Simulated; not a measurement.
## Wurtzite SiC, size series (72 atoms): support functions against a reference

Aim: test how closely localised support functions follow the reference on wurtzite SiC, size series (72 atoms), and at what cost. A setting counts as converged where the r.m.s. difference of forces stays under 1 % of the r.m.s. force.

Main program and level: unnamed code; Kohn-Sham DFT, PBE, PAW (set soft_2), plane waves.

This is a report of a sequence of runs, with most program output left out.

**1. Set-up**

The cell holds 72 atoms: 36 Si and 36 C. Cell: a = 9.228 Å, b = 9.228 Å, c = 10.096 Å, α = 90.0°, β = 90.0°, γ = 120.0°. It derives from SiC (wurtzite), repeated 3×3×2. Wurtzite SiC (a = 3.076 Å, c = 5.048 Å), 3 x 3 x 2 conventional cells; every coordinate displaced by a Gaussian of 0.08 Å.

Limits known from the start: Sampling is at Γ alone, for a cell whose shortest periodic width is 8 Å.

**2. Plane-wave single point**

The first run uses the default basis; a harder plane-wave run follows as the reference for the support functions.

Input file input.yaml:

```yaml
crystal:
  lattice:
    - [9.228, 0.0, 0.0]
    - [-4.614, 7.99168, 0.0]
    - [0.0, 0.0, 10.096]
  atoms:
    - { symbol: Si, position: [0.012, 0.0042, 0.00204] }
    - { symbol: C, position: [0.10497, 0.22815, 0.06488] }
    - { symbol: Si, position: [0.10923, 0.22773, 0.25402] }
    - { symbol: C, position: [0.00668, 0.00912, 0.30757] }
    - { symbol: Si, position: [0.00132, 0.00575, 0.49234] }
    - { symbol: C, position: [0.12199, 0.22921, 0.56027] }
    - { symbol: Si, position: [0.12828, 0.2479, 0.75154] }
    - { symbol: C, position: [0.00224, 0.00475, 0.81427] }
[... 60 atom lines left out ...]
    - { symbol: Si, position: [0.65308, 0.64413, 0.51422] }
    - { symbol: C, position: [0.76855, 0.88468, 0.56823] }
    - { symbol: Si, position: [0.77095, 0.87085, 0.7613] }
    - { symbol: C, position: [0.66739, 0.66092, 0.82235] }
kpoints:
  mp_grid: { grid: [1, 1, 1] }
hamiltonian:
  xc: pbe
scf:
  occupations: { method: fixed }
output:
  forces: true
  stress: true
  populations: true
  dos:
    method: { smearing: { sigma: 0.08 } }
    de: 0.1
    projected: { site_lists: { C: [C], Si: [Si] } }
  eigenvalues: true
  write_density: true
  write_potential: true
  volumetric_format: npy
  elf: true
```

Command:

```
dft run input.yaml --threads 4 --pin off --max-ram 8192MiB --backend cpu --events-out ev --progress --plain --runs-dir out
```

Run time: 5.4 s. Hardware: 4 threads of Arm Neoverse V2, shared host; peak memory 0.82 GiB.

Numbers from this run:

```
free energy                                      : -31908.5577 eV
free energy per atom                             : -443.1744 eV/atom
SCF cycles                                       : 8
pressure                                         : 11.33 GPa
r.m.s. force component                           : 2.613 eV/Å
longest force                                    : 12.15 eV/Å
Fermi energy                                     : 10.15 eV
gap (highest filled to lowest empty level) : 1.337 eV
spilling of the projection                       : 0.01075
```

The r.m.s. force component of 2.6 eV/Å sets the scale for the differences below.

**3. Plane waves at 750 eV (750 eV)**

A harder cutoff gives the support functions a reference with less basis error.

input.yaml, the sections that differ from step 2:

```yaml
output:
  forces: true
  eigenvalues: true
basis:
  ecutwfc: "750 eV"
# crystal, kpoints, hamiltonian, scf: as in step 2
```

Elapsed: 6.5 s, on 4 threads; peak memory 1.6 GiB.

Forces differ from the reference by 0.48 meV/Å r.m.s., 0.018 % of their size, well within a tolerance of 1 %; the energy by -1.8 meV/atom.

**4. Support functions medium**

The cell is solved in localised support functions. Besides, the program derives a nominal cutoff of 420 eV for this run, against the reference's 750.

This step: Kohn-Sham DFT, PBE, PAW (set soft_2), localised support functions (medium).

input.yaml, the sections that differ from step 3:

```yaml
scf:
  occupations: { method: fixed }
  eigensolver: { kind: { support_functions: { accuracy: medium } } }
  max_iter: 150
# crystal, kpoints, hamiltonian, output: as in step 3
# basis: removed
```

Elapsed: 47 s, on 4 threads; peak memory 2.4 GiB; 3 min of CPU time.

The program notes that the band table was not solved further than the SCF left it and it switched symmetry off.

Keys that differ from the reference: basis.ecutwfc removed, support_functions.accuracy = "medium" and scf.max_iter = 150.

Forces differ from the reference by 0.24 meV/Å r.m.s., 0.0094 % of their size, well within a tolerance of 1 %; the energy by -0.05 meV/atom. It took 7.2 times the reference's time (shared host, so rough).

**5. Support functions low**

This step: Kohn-Sham DFT, PBE, PAW (set soft_2), localised support functions (low).

input.yaml, the sections that differ from step 4:

```yaml
scf:
  occupations: { method: fixed }
  eigensolver: { kind: { support_functions: { accuracy: low } } }
  max_iter: 150
# crystal, kpoints, hamiltonian, output: as in step 4
```

It took 46 s on 4 threads; peak memory 2.4 GiB; 3 min of CPU time.

Keys that differ from the reference: basis.ecutwfc removed, support_functions.accuracy = "low" and scf.max_iter = 150.

Forces differ from the reference by 0.24 meV/Å r.m.s., 0.0094 % of their size, well within a tolerance of 1 %; the energy by -0.05 meV/atom. It took 7.0 times the reference's time (shared host, so rough).

**6. Support functions high**

With localised support functions most steps grow linearly with size, though the diagonalisation grows faster unless the density matrix is cut; this run measures error and cost at this size. Besides, the program derives a nominal cutoff of 420 eV for this run, against the reference's 750.

This step: Kohn-Sham DFT, PBE, PAW (set soft_2), localised support functions (high).

input.yaml, the sections that differ from step 5:

```yaml
scf:
  occupations: { method: fixed }
  eigensolver: { kind: { support_functions: { accuracy: high } } }
  max_iter: 150
# crystal, kpoints, hamiltonian, output: as in step 5
```

Wall time 2.3 min (4 threads); peak memory 4.3 GiB.

Keys that differ from the reference: basis.ecutwfc removed, support_functions.accuracy = "high" and scf.max_iter = 150.

Forces differ from the reference by 0.048 meV/Å r.m.s., 0.0018 % of their size, well within a tolerance of 1 %; the energy by -0.051 meV/atom. It took 22 times the reference's time (shared host, so rough).

**7. Support functions medium, spacing 0.411 Å**

The grid spacing sets how fine a wave the support functions can hold. Besides, the program derives a nominal cutoff of 420 eV for this run, against the reference's 750.

This step: Kohn-Sham DFT, PBE, PAW (set soft_2), localised support functions (medium).

input.yaml, the sections that differ from step 6:

```yaml
scf:
  occupations: { method: fixed }
  eigensolver: { kind: { support_functions: { accuracy: medium, spacing: 0.411 } } }
  max_iter: 150
# crystal, kpoints, hamiltonian, output: as in step 6
```

Wall time 24 s (4 threads); peak memory 1.5 GiB; 90 s of CPU time.

The program notes that the forces don't sum to zero within tolerance and the grid leaves an egg-box force.

Forces differ from the reference by 50 meV/Å r.m.s., 1.9 % of their size, over a tolerance of 1 %; the energy by -1.3 meV/atom and the gap by +0.034 eV. It took 3.6 times the reference's time (shared host, so rough). The setting is coarser than the default on purpose.

**8. Support functions medium, spacing 0.343 Å**

input.yaml, the sections that differ from step 7:

```yaml
scf:
  occupations: { method: fixed }
  eigensolver: { kind: { support_functions: { accuracy: medium, spacing: 0.343 } } }
  max_iter: 150
# crystal, kpoints, hamiltonian, output: as in step 7
```

The job ended after 29 s (4 threads; peak memory 1.6 GiB; 1.8 min of CPU time).

Forces differ from the reference by 21 meV/Å r.m.s., 0.81 % of their size, within a tolerance of 1 %; the energy by +4.1 meV/atom. It took 4.4 times the reference's time (shared host, so rough). The setting is coarser than the default on purpose.

**9. Support functions medium, spacing 0.297 Å**

input.yaml, the sections that differ from step 8:

```yaml
scf:
  occupations: { method: fixed }
  eigensolver: { kind: { support_functions: { accuracy: medium, spacing: 0.297 } } }
  max_iter: 150
# crystal, kpoints, hamiltonian, output: as in step 8
```

Wall time 33 s (4 threads); peak memory 1.8 GiB.

Forces differ from the reference by 3.5 meV/Å r.m.s., 0.13 % of their size, well within a tolerance of 1 %; the energy by +0.29 meV/atom. It took 5.1 times the reference's time (shared host, so rough). The setting is coarser than the default on purpose.

**10. Support functions medium, spacing 0.263 Å**

input.yaml, the sections that differ from step 9:

```yaml
scf:
  occupations: { method: fixed }
  eigensolver: { kind: { support_functions: { accuracy: medium, spacing: 0.263 } } }
  max_iter: 150
# crystal, kpoints, hamiltonian, output: as in step 9
```

Run time: 32 s. Hardware: 4 threads; peak memory 1.8 GiB; 2.1 min of CPU time.

Keys that differ from the reference: basis.ecutwfc removed, support_functions.accuracy = "medium", support_functions.spacing = 0.263 and scf.max_iter = 150.

Forces differ from the reference by 0.62 meV/Å r.m.s., 0.024 % of their size, well within a tolerance of 1 %; the energy by +0.26 meV/atom. It took 4.9 times the reference's time (shared host, so rough).

**11. Support functions medium, spacing 0.206 Å**

input.yaml, the sections that differ from step 10:

```yaml
scf:
  occupations: { method: fixed }
  eigensolver: { kind: { support_functions: { accuracy: medium, spacing: 0.206 } } }
  max_iter: 150
# crystal, kpoints, hamiltonian, output: as in step 10
```

Run time: 48 s. Hardware: 4 threads; peak memory 2.4 GiB.

Keys that differ from the reference: basis.ecutwfc removed, support_functions.accuracy = "medium", support_functions.spacing = 0.206 and scf.max_iter = 150.

Forces differ from the reference by 0.12 meV/Å r.m.s., 0.0047 % of their size, well within a tolerance of 1 %; the energy by -0.058 meV/atom. It took 7.4 times the reference's time (shared host, so rough).

**12. Support functions medium, spacing 0.183 Å**

input.yaml, the sections that differ from step 11:

```yaml
scf:
  occupations: { method: fixed }
  eigensolver: { kind: { support_functions: { accuracy: medium, spacing: 0.183 } } }
  max_iter: 150
# crystal, kpoints, hamiltonian, output: as in step 11
```

Elapsed: 61 s, on 4 threads; peak memory 3 GiB; 4 min of CPU time.

Keys that differ from the reference: basis.ecutwfc removed, support_functions.accuracy = "medium", support_functions.spacing = 0.183 and scf.max_iter = 150.

Forces differ from the reference by 0.11 meV/Å r.m.s., 0.0042 % of their size, well within a tolerance of 1 %; the energy by -0.053 meV/atom. It took 9.4 times the reference's time (shared host, so rough).

**13. Cost against change**

Differences are against the plane-wave reference (Kohn-Sham DFT, PBE, PAW (set soft_2), plane waves), whose r.m.s. force component is 2.61 eV/Å. Energies are set beside the reference only for runs with its functional, potentials and electron count. Times are for 4 threads of Arm Neoverse V2, shared host. The reference's time includes the DOS, ELF, the stress and grids, which some other runs skip.

```tsv
run	Δ force, r.m.s. (meV/Å)	share of r.m.s. force (%)	Δ energy (meV/atom)	Δ gap (eV)	cycles	time	host memory (GiB)
reference	-	-	-	-	8	5.4 s	0.82
plane waves at 750 eV (750 eV)	0.484	0.0185	-1.82	1.0e-4	8	6.5 s	1.6
```

**14. Cost against change**

Each row is set against the run with plane waves at 750 eV (Kohn-Sham DFT, PBE, PAW (set soft_2), plane waves; r.m.s. force component 2.61 eV/Å). Energies are set beside the reference only for runs with its functional, potentials and electron count. Times are for 4 threads of Arm Neoverse V2, shared host.

```tsv
run	Δ force, r.m.s. (meV/Å)	share of r.m.s. force (%)	Δ energy (meV/atom)	Δ gap (eV)	cycles	time	host memory (GiB)
reference	-	-	-	-	8	6.5 s	1.6
support functions medium	0.245	0.0094	-0.05	-1.0e-4	9	47 s	2.4
support functions low	0.245	0.0094	-0.05	-1.0e-4	9	46 s	2.4
support functions high	0.048	0.0018	-0.0514	0	12	2.3 min	4.3
support functions medium, spacing 0.411 Å	49.5	1.90	-1.26	0.0341	9	24 s	1.5
support functions medium, spacing 0.343 Å	21.2	0.811	4.14	-0.0028	9	29 s	1.6
support functions medium, spacing 0.297 Å	3.52	0.135	0.285	-4.0e-4	9	33 s	1.8
support functions medium, spacing 0.263 Å	0.625	0.0239	0.262	-4.0e-4	9	32 s	1.8
support functions medium, spacing 0.206 Å	0.123	0.0047	-0.0575	-1.0e-4	9	48 s	2.4
support functions medium, spacing 0.183 Å	0.111	0.0042	-0.0528	-1.0e-4	9	61 s	3.0
```

**15. The first run in detail**

The first run, on the default basis, asked for the full analyses, so its electronic structure is set out here.

Neighbours are counted within 2.28 Å (C-Si), cutoffs set anew for this text.

Length of the force by element and coordination:

```tsv
element	coordination	atoms	mean length of the force (eV/Å)	spread	least	most
C	all	36	3.68	2.30	0.875	12.1
C	3	1	6.16	0	6.16	6.16
C	4	35	3.61	2.30	0.875	12.1
Si	all	36	4.19	2.14	0.647	11.2
Si	3	1	3.20	0	3.20	3.20
Si	4	35	4.22	2.17	0.647	11.2
```

Löwdin charges by element and coordination (they lack the spilled electrons, 0.043 e an atom on average):

```tsv
element	coordination	atoms	mean charge (e)	spread	least	most
C	all	36	-1.02	0.0388	-1.09	-0.912
C	3	1	-0.963	0	-0.963	-0.963
C	4	35	-1.02	0.0383	-1.09	-0.912
Si	all	36	1.10	0.0459	0.994	1.16
Si	3	1	1.00	0	1.00	1.00
Si	4	35	1.10	0.0433	0.994	1.16
```

Density of states as counts of states in windows of 1 eV (from the Fermi level), total and the larger projections:

```tsv
from (eV)	to (eV)	total	C p	Si p	Si s	C s
-14	-13	15.6	1.3	4.6	3.5	6.1
-13	-12	10.8	0.9	3.1	2.3	4.4
-12	-11	18.4	0.8	6.0	1.8	9.7
-11	-10	9.2	0.3	3.0	0.7	5.1
-10	-9	2.0	0.9	0.6	0.4	0.1
-9	-8	14.4	7.4	1.7	4.9	0.4
-8	-7	24.2	11.9	5.2	4.9	2.1
-7	-6	33.4	16.9	9.4	4.0	2.8
-6	-5	11.8	6.6	3.2	0.9	1.0
-5	-4	20.2	12.2	5.1	1.1	1.5
-4	-3	34.3	22.6	9.8	0.7	0.8
-3	-2	34.5	23.9	9.1	0.6	0.4
-2	-1	25.5	19.0	5.5	0.3	0.2
-1	0	14.3	11.9	1.8	0.1	0.1
0	1	1.4	1.3	0.1	0.0	0.0
1	2	4.0	0.9	2.2	0.1	0.1
2	3	19.6	2.0	8.6	3.2	3.0
3	4	21.6	2.5	9.5	2.5	3.7
4	5	20.3	3.3	7.6	2.6	3.0
```

The curve was stored every 0.100 eV, coarse against its broadening of 0.08 eV, so these counts are rough.

With fixed occupations the program's Fermi level is the highest filled level; weight inside the gap is the broadening of levels at its edges.

Between -17 and -14 eV lie 18 more states.

The levels nearest the highest filled one (over half full), pooled over k-points and spins:

```tsv
level less the highest filled one (eV)	occupation
-0.867	2
-0.779	2
-0.332	2
-0.295	2
-0.225	2
0	2
1.34	0
1.53	0
2.22	0
2.36	0
2.48	0
2.60	0
```

Electrostatic potential energy in the ac plane at fractional y = 0.004, with atoms of Si and C within 0.2 Å of it. With pseudopotentials it is smooth inside the atoms' cores, unlike the true potential.

Values in eV, 13 rows by 16 columns, each cell a mean:
```
-32  -8   9   7 -18 -40 -19   7   9  -7 -37 -27   4  12   8 -17
-14   7  12  12   4 -18  -5  10  10   7 -13 -10   9  12  11  -5
-42   0   7   9  -1 -42 -22   4   1   0 -37 -33   5   8   8 -26
  7   7   2   5  10   8   9   5  -1   4   6   8  10   8  10   9
 11  10   9  10  10  10  12  11  10  10  10  11  12  12  12  12
-15   3  10   7 -12 -20   0  11  10   0 -18  -8   9  11   8  -8
-49 -13   8   1 -36 -48 -14   9   9 -15 -47 -32   5  11   1 -40
-13   3   9   8  -3 -11   4  11  11   5  -6   0  10  12   8  -7
-36   0   7   7 -14 -46 -10   8   8   5 -29 -23   8  10   9 -20
-22   2   2   4   1 -12   2   1  -2   3 -22 -18   4   0   5 -10
 11  11   9   9  11  12  11   7   5  10  11  11   9   5   8  11
  1   8  11  12   9   6   9  10   9  10   6   8  11  10  10   6
-46 -16   8   8 -17 -39 -18   6   7  -7 -37 -27   4  10   6 -28
```
Columns run along a (9.2 Å; values clipped at the 3rd and 97th percentile), rows up along c (10.1 Å). Atoms in or near the plane, at fractional coordinates: Si at (0.01, 0.00), C at (0.01, 0.31), Si at (0.00, 0.49), C at (0.00, 0.81), Si at (0.33, 0.99), C at (0.34, 0.32), Si at (0.31, 0.50), C at (0.35, 0.82), Si at (0.66, 0.99), C at (0.67, 0.30), Si at (0.67, 0.50), C at (0.67, 0.81).

(Part 1 of 2 ends here.)

[Logs are printed without paths, hosts, clocks, repeated set-up lines and the standing remarks that a program may print on its own settings, such as how far it seeks lower states.]

[Hosts, paths, dates, database ids (printed as entryN), source tags and the programs' standing remarks are cut or masked in the printed files.]
